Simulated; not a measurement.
# Simulated STM of Ir(100)-(3x1)-Cl, hollow site, part 3 of 3

Aim: Tersoff-Hamann images and vacuum spectra of Ir(100)-(3x1)-Cl, hollow site.

Plane-wave DFT, PBE-D3(BJ), built-in PAW (the session's first sound run).

So far, work function, upper face (eV): step 2 (relaxing the slab) 5.04; step 3 (band densities for the images) 5.05.

## (4) Another functional: hamiltonian.xc = "rpbe"

This step: plane-wave DFT, RPBE, built-in PAW; Tersoff-Hamann images, but for the change named below.

The geometry is kept and the functional is RPBE; other changes against the main runs: but for the change named below files and no dispersion term, which doesn't act on the electrons.

input.yaml

```yaml
crystal:
  lattice:
    - [8.1458701193, 0.0, 0.0]
    - [0.0, 2.7152900398, 0.0]
    - [0.0, 0.0, 24.3267469483]
  atoms:
    - { symbol: Ir, position: [0.1666666667, 0.5, 0.3494096444] }
    - { symbol: Ir, position: [0.5000000017, 0.5, 0.3494096444] }
    - { symbol: Ir, position: [0.8333333317, 0.5, 0.3494096444] }
    - { symbol: Ir, position: [1.7e-09, 0.0, 0.428335117] }
    - { symbol: Ir, position: [0.3333333317, 0.0, 0.428335117] }
    - { symbol: Ir, position: [0.6666666667, 0.0, 0.428335117] }
    - { symbol: Ir, position: [0.1666666667, 0.5, 0.5072399493] }
    - { symbol: Ir, position: [0.4957197844, 0.5, 0.5085589303] }
    - { symbol: Ir, position: [0.8376135489, 0.5, 0.5085589303] }
    - { symbol: Ir, position: [-0.0096673425, 0.0, 0.5852430748] }
    - { symbol: Ir, position: [0.3430006758, 0.0, 0.5852430748] }
    - { symbol: Ir, position: [0.6666666667, 0.0, 0.5839423571] }
    - { symbol: Cl, position: [0.1666666667, 0.5, 0.6563539819] }
kpoints:
  mp_grid: { grid: [8, 22, 1] }
hamiltonian:
  xc: rpbe
scf:
  occupations: { method: fermi_dirac, width: 0.05 }
  convergence: { dr2_threshold: 1.0e-09 }
  n_extra_bands: 26
efield:
  axis: 3
  dipole_correction: true
  ramp_position: 0.97
  ramp_width: 0.06
output:
  band_densities: [{ e_range: [-0.7, 0] }, { e_range: [0, 0.7] }]
  write_potential: true
  write_density: true
  volumetric_format: npy
```

On the command line:

```sh
$ dft run input.yaml --threads 4 --pin off --max-ram 6144MiB --backend cpu --events-out ev --progress --plain --runs-dir out
```

Numbers of over 12 decimals in the logs are rounded to 6 here.

What it wrote:

```text
[...]
Crystal: 13 atoms, lattice volume = 538.069 Å³
Basis set: ecut = 420 eV, 10603 PW (Γ)
Bands: 132, of which v1, the nominal top of the filled ones, is band 106 counted from 1 (105 counted from 0)
Symmetry: 4 space group operations
[...]
k-points: 60 of 176
[...]
SCF iter   1: F=—  HF=-144461.384400 eV  |F-HF|=—  |Δ(HF+E_count)|=         —  Δρ=8.08e-3  dr2=4.03e0  ethr=1.77e-3  p=0.061 e·Å  D=2.06e-2 V/Å  ΔV_dip=-0.50 eV  dr2_dipole=1.19e0  V_vac-E_F(+/−)=4.55/5.05 eV  ⟨swp⟩=7.9  Hψ=33710  notcnv=0  defer=400
[...]
SCF iter  11: F=-144461.326479 eV  HF=-144461.326479 eV  |F-HF|=1.86e-9  |Δ(HF+E_count)|=   5.44e-9  Δρ=3.04e-7  dr2=7.66e-10  ethr=1.00e-12  p=0.061 e·Å  D=2.04e-2 V/Å  ΔV_dip=-0.50 eV  dr2_dipole=7.23e-12  V_vac-E_F(+/−)=4.93/5.42 eV  ⟨swp⟩=17.2  Hψ=31114  notcnv=0
SCF 1 converged in 11 iterations: F = -144461.326479 eV  dr2 = 7.66e-10
[...]
SCF converged after 11 iterations
Free energy (F): -144461.326479 eV
[...]
Internal energy: -144461.190669 eV  (E = F + TS)
E sigma→0 (E₀):  -144461.258574 eV
Entropy (-TS):   -0.135810 eV (-10.447 meV/atom)
Fermi energy:    5.018534 eV
Dipole field:    D = 0.020402 V/Å  (p = 0.060666 e·Å, saw-weighted, corrected)
Work function:   Φ+ = 4.9261 eV   Φ− = 5.4224 eV
[...]
--- Band table (eV; the first three rows and the last of 60) ---
  k-point 0: bands = [... 102 lower, 4.6418, 4.6840, 4.8287, 4.9185, 5.0063, 5.0423, 5.0598, 5.0940, ... 22 higher]
  k-point 1: bands = [... 102 lower, 4.5607, 4.7097, 4.7959, 4.9404, 4.9779, 5.0118, 5.0804, 5.1589, ... 22 higher]
  k-point 2: bands = [... 102 lower, 4.4433, 4.5143, 4.6276, 4.8412, 4.9632, 5.0711, 5.1059, 5.2287, ... 22 higher]
  k-point 59: bands = [... 102 lower, 5.3911, 5.7031, 5.7264, 5.8476, 5.8594, 5.8695, 6.4308, 6.5829, ... 22 higher]
--- Band densities, each state counted as filled ---
  window                                       electrons  max residual (eV)  cut levels
  e_range: [-0.7, 0]                           11.079545             2.6e-6           0
  e_range: [0, 0.7]                            11.215909             3.4e-4           0
```

Elapsed: 1.9 min, on 4 threads of Intel Xeon at 2.60GHz (Ice Lake), shared host; peak memory 4.6 GiB.

This step gave:

```
energy at zero smearing        : -144461.2586 eV
work function, upper face      : 4.926 eV
work function, lower face      : 5.422 eV
dipole along the normal        : 0.06067 e·Å
decay constant at -0.7 V       : 1.324 Å⁻¹
decay constant at +0.7 V       : 1.221 Å⁻¹
step between the vacuum levels : -0.4963 eV
```

Tip height over the top atom over a1 and a2. Constant current at the density 3.193e-06 e/Å^3, sample bias -0.7 V.

Ten even steps from '_' (3.05 Å) to '@' (3.85 Å):
```
**##%%%%@@@@@@%%%%##**==--..__________________________..--==
**##%%@@@@@@@@@@%%##**==--..__________________________..--==
**##%%@@@@@@@@@@%%##**==--..__________________________..--==
**##%%@@@@@@@@@@%%##**++--::__________________________::--++
**##%%@@@@@@@@@@%%##**++--::__________________________::--++
**##%%@@@@@@@@@@%%##**++--::__________________________::--++
**##%%@@@@@@@@@@%%##**++--::__________________________::--++
**##%%@@@@@@@@@@%%##**++--::__________________________::--++
**##%%@@@@@@@@@@%%##**++--::__________________________::--++
**##%%@@@@@@@@@@%%##**++--::__________________________::--++
**##%%@@@@@@@@@@%%##**++--::__________________________::--++
**##%%@@@@@@@@@@%%##**++--::__________________________::--++
**##%%@@@@@@@@@@%%##**++--::__________________________::--++
**##%%@@@@@@@@@@%%##**++--::__________________________::--++
**##%%@@@@@@@@@@%%##**++--::__________________________::--++
**##%%@@@@@@@@@@%%##**++--::__________________________::--++
**##%%@@@@@@@@@@%%##**==--..__________________________..--==
**##%%@@@@@@@@@@%%##**==--..__________________________..--==
**##%%%%@@@@@@%%%%##**==--..__________________________..--==
**##%%%%@@@@@@%%%%##**==--..__________________________..--==
```
Columns: a1 from 0 to 0.967; rows upwards: a2 from 0 to 0.95.

Tip height over the top atom over a1 and a2. Constant current at the density 5.493e-06 e/Å^3, sample bias +0.7 V.

Ten even steps from '0' (2.99 Å) to '9' (3.87 Å):
```
678899988765321000000000001235
678899988765321000000000001235
678899988765421000000000001245
678999998765421000000000001245
678999998765421000000000001245
788999998875431000000000001345
788999998876431000000000001346
788999998876431000000000001346
789999999876431000000000001346
789999999876431000000000001346
789999999876431000000000001346
788999998876431000000000001346
788999998876431000000000001346
788999998875431000000000001345
678999998765421000000000001245
678999998765421000000000001245
678899988765421000000000001245
678899988765321000000000001235
678899988765321000000000001235
678899988765321000000000001235
```
Columns: a1 from 0 to 0.967; rows upwards: a2 from 0 to 0.95.

The work function comes to 4.93 eV, -0.12 eV from the first level.

## (5) Another functional: hamiltonian.xc = "lda"

This step: plane-wave DFT, LDA, built-in PAW; Tersoff-Hamann images, but for the change named below.

The geometry is kept and the functional is LDA; other changes against the main runs: but for the change named below files and no dispersion term, which doesn't act on the electrons.

Changes to input.yaml since step 4:

```diff
@@ -22,3 +22,3 @@
 hamiltonian:
-  xc: rpbe
+  xc: lda
 scf:
```

What it wrote:

```text
[...]
Crystal: 13 atoms, lattice volume = 538.069 Å³
Basis set: ecut = 420 eV, 10603 PW (Γ)
Bands: 132, of which v1, the nominal top of the filled ones, is band 106 counted from 1 (105 counted from 0)
Symmetry: 4 space group operations
[...]
k-points: 60 of 176
[...]
SCF iter   1: F=—  HF=-140996.006422 eV  |F-HF|=—  |Δ(HF+E_count)|=         —  Δρ=8.62e-3  dr2=4.16e0  ethr=1.77e-3  p=0.061 e·Å  D=2.06e-2 V/Å  ΔV_dip=-0.50 eV  dr2_dipole=1.43e0  V_vac-E_F(+/−)=4.95/5.45 eV  ⟨swp⟩=8.2  Hψ=34813  notcnv=0  defer=310
[...]
SCF iter  11: F=-140995.903972 eV  HF=-140995.903972 eV  |F-HF|=1.69e-9  |Δ(HF+E_count)|=   4.34e-9  Δρ=2.54e-7  dr2=4.53e-10  ethr=1.00e-12  p=0.071 e·Å  D=2.40e-2 V/Å  ΔV_dip=-0.58 eV  dr2_dipole=4.63e-12  V_vac-E_F(+/−)=5.35/5.93 eV  ⟨swp⟩=16.7  Hψ=30759  notcnv=0
SCF 1 converged in 11 iterations: F = -140995.903972 eV  dr2 = 4.53e-10
[...]
SCF converged after 11 iterations
Free energy (F): -140995.903972 eV
[...]
Internal energy: -140995.768360 eV  (E = F + TS)
E sigma→0 (E₀):  -140995.836166 eV
Entropy (-TS):   -0.135612 eV (-10.432 meV/atom)
Fermi energy:    4.566334 eV
Dipole field:    D = 0.023950 V/Å  (p = 0.071217 e·Å, saw-weighted, corrected)
Work function:   Φ+ = 5.3469 eV   Φ− = 5.9295 eV
[...]
--- Band table (eV; the first three rows and the last of 60) ---
  k-point 0: bands = [... 102 lower, 4.1948, 4.2236, 4.3830, 4.4599, 4.5597, 4.5884, 4.6129, 4.6383, ... 22 higher]
  k-point 1: bands = [... 102 lower, 4.1097, 4.2596, 4.3407, 4.4861, 4.5305, 4.5601, 4.6245, 4.7085, ... 22 higher]
  k-point 2: bands = [... 102 lower, 3.9863, 4.0689, 4.1742, 4.3828, 4.5207, 4.6193, 4.6497, 4.7759, ... 22 higher]
  k-point 59: bands = [... 102 lower, 4.9283, 5.2635, 5.2751, 5.3961, 5.4091, 5.4170, 5.9727, 6.1241, ... 22 higher]
--- Band densities, each state counted as filled ---
  window                                       electrons  max residual (eV)  cut levels
  e_range: [-0.7, 0]                           11.102273             3.8e-6           0
  e_range: [0, 0.7]                            11.215909             2.4e-4           0
```

Elapsed: 2 min, on 4 threads; peak memory 4.6 GiB.

Numbers from this step:

| Property | Result |
| --- | --- |
| energy at zero smearing | -140995.8362 eV |
| work function, upper face | 5.347 eV |
| work function, lower face | 5.930 eV |
| dipole along the normal | 0.07122 e·Å |
| decay constant at -0.7 V | 1.377 Å⁻¹ |
| decay constant at +0.7 V | 1.278 Å⁻¹ |
| step between the vacuum levels | -0.5826 eV |

Tip height over the top atom over a1 and a2. Constant current at the density 2.492e-06 e/Å^3, sample bias -0.7 V.

Ten even steps from '0' (3.03 Å) to '9' (3.85 Å):
```
678999998764320000000000000234
678999998764320000000000000234
678999998765320000000000000235
678999998765321000000000001235
678999998765321000000000001235
678999998765321000000000001235
678999998765321000000000001235
678999998765321000000000001235
678999998765321000000000001235
678999998765321000000000001235
678999998765321000000000001235
678999998765321000000000001235
678999998765321000000000001235
678999998765321000000000001235
678999998765321000000000001235
678999998765321000000000001235
678999998765320000000000000235
678999998764320000000000000234
678999998764320000000000000234
678999998764320000000000000234
```
Columns: a1 from 0 to 0.967; rows upwards: a2 from 0 to 0.95.

Tip height over the top atom over a1 and a2. Constant current at the density 4.234e-06 e/Å^3, sample bias +0.7 V.

Ten even steps from '_' (2.95 Å) to '@' (3.87 Å):
```
**##%%%%@@@@@@%%%%##**++==::..______________________..::==++
**##%%%%@@@@@@%%%%##**++==::..______________________..::==++
**##%%%%@@@@@@%%%%##**++==::..______________________..::==++
**##%%@@@@@@@@@@%%##**++==::..______________________..::==++
####%%@@@@@@@@@@%%####++==--..______________________..--==++
##%%%%@@@@@@@@@@%%%%##**==--..______________________..--==**
##%%%%@@@@@@@@@@%%%%##**==--..______________________..--==**
##%%@@@@@@@@@@@@@@%%##**==--::______________________::--==**
##%%@@@@@@@@@@@@@@%%##**==--::______________________::--==**
##%%@@@@@@@@@@@@@@%%##**==--::______________________::--==**
##%%@@@@@@@@@@@@@@%%##**==--::______________________::--==**
##%%@@@@@@@@@@@@@@%%##**==--::______________________::--==**
##%%%%@@@@@@@@@@%%%%##**==--..______________________..--==**
##%%%%@@@@@@@@@@%%%%##**==--..______________________..--==**
####%%@@@@@@@@@@%%####++==--..______________________..--==++
**##%%@@@@@@@@@@%%##**++==::..______________________..::==++
**##%%%%@@@@@@%%%%##**++==::..______________________..::==++
**##%%%%@@@@@@%%%%##**++==::..______________________..::==++
**##%%%%@@@@@@%%%%##**++==::..______________________..::==++
**##%%%%@@@@@@%%%%##**++==::..______________________..::==++
```
Columns: a1 from 0 to 0.967; rows upwards: a2 from 0 to 0.95.

The work function comes to 5.35 eV, +0.30 eV from the first level.

## (6) The same run with other settings

This step: plane-wave DFT, PBE-D3(BJ), built-in PAW; Tersoff-Hamann images.

A run with a changed input: it repeats the earlier run that gave the images with kpoints.mp_grid.grid from [8, 22, 1] to [2, 6, 1]; its output block differs too.

Changes to input.yaml since step 5:

```diff
@@ -20,5 +20,6 @@
 kpoints:
-  mp_grid: { grid: [8, 22, 1] }
+  mp_grid: { grid: [2, 6, 1] }
 hamiltonian:
-  xc: lda
+  xc: pbe
+  dispersion: d3bj
 scf:
```

What it wrote:

```text
[...]
Crystal: 13 atoms, lattice volume = 538.069 Å³
Basis set: ecut = 420 eV, 10603 PW (Γ)
Bands: 132, of which v1, the nominal top of the filled ones, is band 106 counted from 1 (105 counted from 0)
Symmetry: 4 space group operations
[...]
k-points: 8 of 12
[...]
SCF iter   1: F=—  HF=-144302.307391 eV  |F-HF|=—  |Δ(HF+E_count)|=         —  Δρ=8.39e-3  dr2=3.52e0  ethr=1.77e-3  p=0.061 e·Å  D=2.06e-2 V/Å  ΔV_dip=-0.50 eV  dr2_dipole=1.09e0  V_vac-E_F(+/−)=4.63/5.13 eV  ⟨swp⟩=8.1  Hψ=4471  notcnv=0  defer=48
[...]
SCF iter  12: F=-144302.230149 eV  HF=-144302.230149 eV  |F-HF|=5.82e-10  |Δ(HF+E_count)|=   5.62e-9  Δρ=1.02e-7  dr2=1.33e-10  ethr=1.00e-12  p=0.067 e·Å  D=2.24e-2 V/Å  ΔV_dip=-0.55 eV  dr2_dipole=2.18e-11  V_vac-E_F(+/−)=5.05/5.59 eV  ⟨swp⟩=17.5  Hψ=3838  notcnv=0
SCF 1 converged in 12 iterations: F = -144302.230149 eV  dr2 = 1.33e-10
[...]
SCF converged after 12 iterations
Free energy (F): -144302.230149 eV
[...]
Internal energy: -144302.082755 eV  (E = F + TS)
E sigma→0 (E₀):  -144302.156452 eV
Entropy (-TS):   -0.147394 eV (-11.338 meV/atom)
Fermi energy:    4.883271 eV
Dipole field:    D = 0.022436 V/Å  (p = 0.066714 e·Å, saw-weighted, corrected)
Work function:   Φ+ = 5.0479 eV   Φ− = 5.5937 eV
[...]
--- Band table (eV; the first three rows and the last of 8) ---
  k-point 0: bands = [... 102 lower, 4.5275, 4.5622, 4.7242, 4.7896, 4.9081, 4.9259, 4.9337, 4.9788, ... 22 higher]
  k-point 1: bands = [... 102 lower, 4.0807, 4.1802, 4.3406, 4.4740, 4.7584, 4.9622, 4.9763, 5.0421, ... 22 higher]
  k-point 2: bands = [... 102 lower, 4.4632, 4.5013, 4.5784, 4.8942, 4.9311, 5.0308, 5.0573, 5.1646, ... 22 higher]
  k-point 7: bands = [... 102 lower, 5.2685, 5.5887, 5.6084, 5.7337, 5.7440, 5.7606, 6.3661, 6.4913, ... 22 higher]
--- Band densities, each state counted as filled ---
  window                                       electrons  max residual (eV)  cut levels
  e_range: [-0.7, 0]                           11.500000             3.1e-6           0
  e_range: [0, 0.7]                            10.500000             2.0e-4           0
```

It took 16 s on 4 threads; peak memory 1.8 GiB.

```csv
quantity,this run,earlier run,difference
"work function, upper face (eV)",5.048,5.047,0.0010
"work function, lower face (eV)",5.594,5.577,0.017
dipole along the normal (e·Å),0.06671,0.06482,0.0019
decay constant at -0.7 V (Å⁻¹),1.350,1.340,0.0098
"corrugation at -0.7 V, setpoint from 3.5 Å (Å)",0.6358,0.8026,-0.17
decay constant at +0.7 V (Å⁻¹),1.197,1.239,-0.043
"corrugation at +0.7 V, setpoint from 3.5 Å (Å)",0.8269,0.8864,-0.059
```

What moves beyond 0.01 in its unit (for the dipole 0.5 % and 5e-5 e·Å, for corrugations under 0.1 Å a tenth of their size): corrugation at -0.7 V, setpoint from 3.5 Å (-0.167 Å), corrugation at +0.7 V, setpoint from 3.5 Å (-0.0595 Å), dipole along the normal (+0.0019 e·Å), decay constant at +0.7 V (-0.0425 Å⁻¹) and work function, lower face (+0.0166 eV).

The change shows in the results, which are not taken further.

## (7) A changed input

An input spoilt on purpose, to show how the run answers: it repeats the earlier run that gave the images with efield.axis from 3 to 2, and scf.max_iter set to 100; its output block differs too.

Changes to input.yaml since step 6:

```diff
@@ -20,3 +20,3 @@
 kpoints:
-  mp_grid: { grid: [2, 6, 1] }
+  mp_grid: { grid: [8, 22, 1] }
 hamiltonian:
@@ -28,4 +28,5 @@
   n_extra_bands: 26
+  max_iter: 100
 efield:
-  axis: 3
+  axis: 2
   dipole_correction: true
```

What it wrote:

```text
scf.n_extra_bands = 26 over 106 filled bands (N_el = 211.0): the run solves 132 bands
Engine: dft, x86_64-unknown-linux-gnu
Pseudopotentials: kind: paw
Pseudopotential: Ir, paw, valence charge 17, recommended cutoff 420 eV (normal), Ir.paw
Pseudopotential: Cl, paw, valence charge 7, recommended cutoff 420 eV (normal), Cl.paw
Functional definition: PBE
  parameter kappa = 0.804
  parameter beta = 0.066725
  exchange = pbe_x(kappa = kappa, mu = beta*pi^2/3)
  correlation = pbe_c(beta = beta)
Crystal: 13 atoms, lattice volume = 538.069 Å³
Basis set: ecut = 420 eV, 10603 PW (Γ)
Bands: 132, of which v1, the nominal top of the filled ones, is band 106 counted from 1 (105 counted from 0)
Symmetry: 2 space group operations
k-points: 60 of 176 (time reversal used)
Non-local potential: Ir, projectors of the file, l = 0: 3, l = 1: 2, l = 2: 2, l = 3: 1
Non-local potential: Cl, projectors of the file, l = 0: 2, l = 1: 2, l = 2: 2
PAW form: soft (Blöchl's): semilocal exchange-correlation on the pseudo side does not see the compensation charge
PAW one-centre angular grid: Ir, 590 points (default); XC on 64 Gauss nodes
PAW one-centre angular grid: Cl, 110 points (default); XC on 64 Gauss nodes
Initial density: superposition of atomic densities (neutral atoms: chi_scale 0, normalization atom), corrected by the library's trained network
Initial wavefunctions: pseudopotential atomic-orbital guess
Functional: x = pbe(κ = 0.804, μ = 0.219515), c = pbe(β = 0.066725)
Error: efield: ion 3 (Ir) at fractional coordinate 0.0000 along the field axis lies inside the sawtooth ramp with 2 of the planes that the density is read on at each end, [0.8700, 0.1300] — the ramp must sit in vacuum (an ion there feels the fictitious reversed slope); set or move the ramp (efield.ramp_position / ramp_width) or move the geometry
```

Run time: 1 s. Hardware: 4 threads; peak memory 1.7 GiB.

The input was rejected at the start.

The program's message: “Error: efield: ion 3 (Ir) at fractional coordinate 0.0000 along the field axis lies inside the sawtooth ramp with 2 of the planes that the density is read on at each end, [0.8700, 0.1300] — the ramp m …”

The fault put into the input: the field along an axis without vacuum.

## (8) Results

```
work function                                                         : 5.05 eV
filled states, sample bias -0.2 V, setpoint the mean density at 3.5 Å : corrugation 0.78 Å, highest over Cl
filled states, sample bias -0.7 V, setpoint the mean density at 3.5 Å : corrugation 0.80 Å, highest over Cl
filled states, sample bias -1.5 V, setpoint the mean density at 3.5 Å : corrugation 0.82 Å, highest over Cl
empty states, sample bias +0.2 V, setpoint the mean density at 3.5 Å  : corrugation 0.77 Å, highest over Cl
empty states, sample bias +0.7 V, setpoint the mean density at 3.5 Å  : corrugation 0.89 Å, highest over Cl
empty states, sample bias +1.5 V, setpoint the mean density at 3.5 Å  : corrugation 0.95 Å, highest over Cl
```

What this shows: The bright spots lie over Cl in the filled states and over Cl in the empty states, with corrugations from 0.77 to 0.95 Å. Between 3 and 5 Å the density falls as exp(−2κz) with κ from 1.16 to 1.37 Å⁻¹, so the current drops by a factor of 10 to 16 per ångström. The Tersoff-Hamann model takes an s-wave tip and leaves out forces between tip and sample. The in-plane cell was held at the value typed in, not relaxed. Spin-orbit coupling is left out, which matters for the bands of elements this heavy.

[Logs are printed without paths, hosts, clocks, repeated set-up lines and the standing remarks that a program may print on its own settings, such as how far it seeks lower states.]

[Hosts, paths, dates, database ids (printed as entryN), source tags and the programs' standing remarks are cut or masked in the printed files.]
